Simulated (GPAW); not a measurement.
## puckered SnSe monolayer: dipole along the normal against field, fitted and tested on a withheld row

System: puckered SnSe monolayer, 2 Sn and 2 Se in the cell. Cell as run: a = 4.410, b = 4.281, c = 20.745 Å, angles 90.0, 90.0, 90.0°, 4 atoms. From the study “puckered SnSe monolayer in an electric field”.

Method: GPAW, PAW setups; layer in a repeated cell with vacuum, relaxation of atoms and in-plane cell; induced dipole against applied field (GPAW 26.7.0). Settings shared by all rows: cutoff 400 eV. The levels nearest the Fermi level on the mesh lie 1.13 eV apart, so the slab is gapped there: the smearing puts the Fermi level inside the gap, and from either face the ionisation energy is the work function plus 0.57 eV. Both are Kohn-Sham levels on the mesh, and semilocal gaps are too small, so the affinity tends to come out too large and the ionisation energy too small. The layer's cell and atoms come from the relaxation; spin-orbit coupling and temperature are left out.

Results; the value marked ? is withheld:

```
field (V/Å)  dipole along the normal (e·Å)
       -0.2                        -0.1140
       -0.1                              ?
      -0.05                        -0.0285
          0                         0.0002
       0.05                         0.0285
        0.1                         0.0570
        0.2                         0.1140
        0.3                         0.1711
```

Choose a law, fit it, and give the withheld dipole along the normal (field = -0.1 V/Å).

**Law.** In a weak field the induced dipole is proportional to the field, so the points should lie on a straight line whose intercept is the permanent dipole. In symbols, p = c0 + c1 F, with dipole along the normal in e·Å.

**Fit.** Least squares on 7 rows: the means are 0.0571429 for F and 0.0326143 for the value; the sums about the means are Sxx = 0.162143 and Sxy = 0.0924343. So c1 = Sxy/Sxx = 0.570079 and c0 = 0.0326143 − c1 × 0.0571429 = 3.8326e-5.

```
field (V/Å)  computed       fit  computed − fit
       -0.2   -0.1140  -0.11398        -0.00002
      -0.05   -0.0285  -0.02847        -0.00003
          0    0.0002   0.00004         0.00016
       0.05    0.0285   0.02854        -0.00004
        0.1    0.0570   0.05705        -0.00005
        0.2    0.1140   0.11405        -0.00005
        0.3    0.1711   0.17106         0.00004
```

The slope, 0.57 e Å²/V, is the response of the cell; times 14.40 eV Å it is a polarisability volume α of 8.21 Å³. Over the cell's area of 18.88 Å², 4πα/A = 5.46 Å, which in a slab model is d (1 − 1/ε).

**Prediction.** At field = -0.1 V/Å the law predicts -0.05697 e·Å. The computed value is -0.0570 e·Å, within one unit of its last digit of the prediction. The row lies between fitted rows, so this is an interpolation. The miss is of the size of the rounding of the printed values.

Wall times in the study that this comes from, which may hold more runs than are used here (GPAW, whole script, PBE, SnSe, 4 atoms, k-mesh 6×7, cutoff 400 eV): 8 runs, 76 to 94 s each, on 1 thread of Arm Neoverse V1, shared host.

[Logs are printed without paths, hosts, clocks, repeated set-up lines and the standing remarks that a program may print on its own settings, such as how far it seeks lower states.]

[Hosts, paths, dates, database ids (printed as entryN), source tags and the programs' standing remarks are cut or masked in the printed files.]
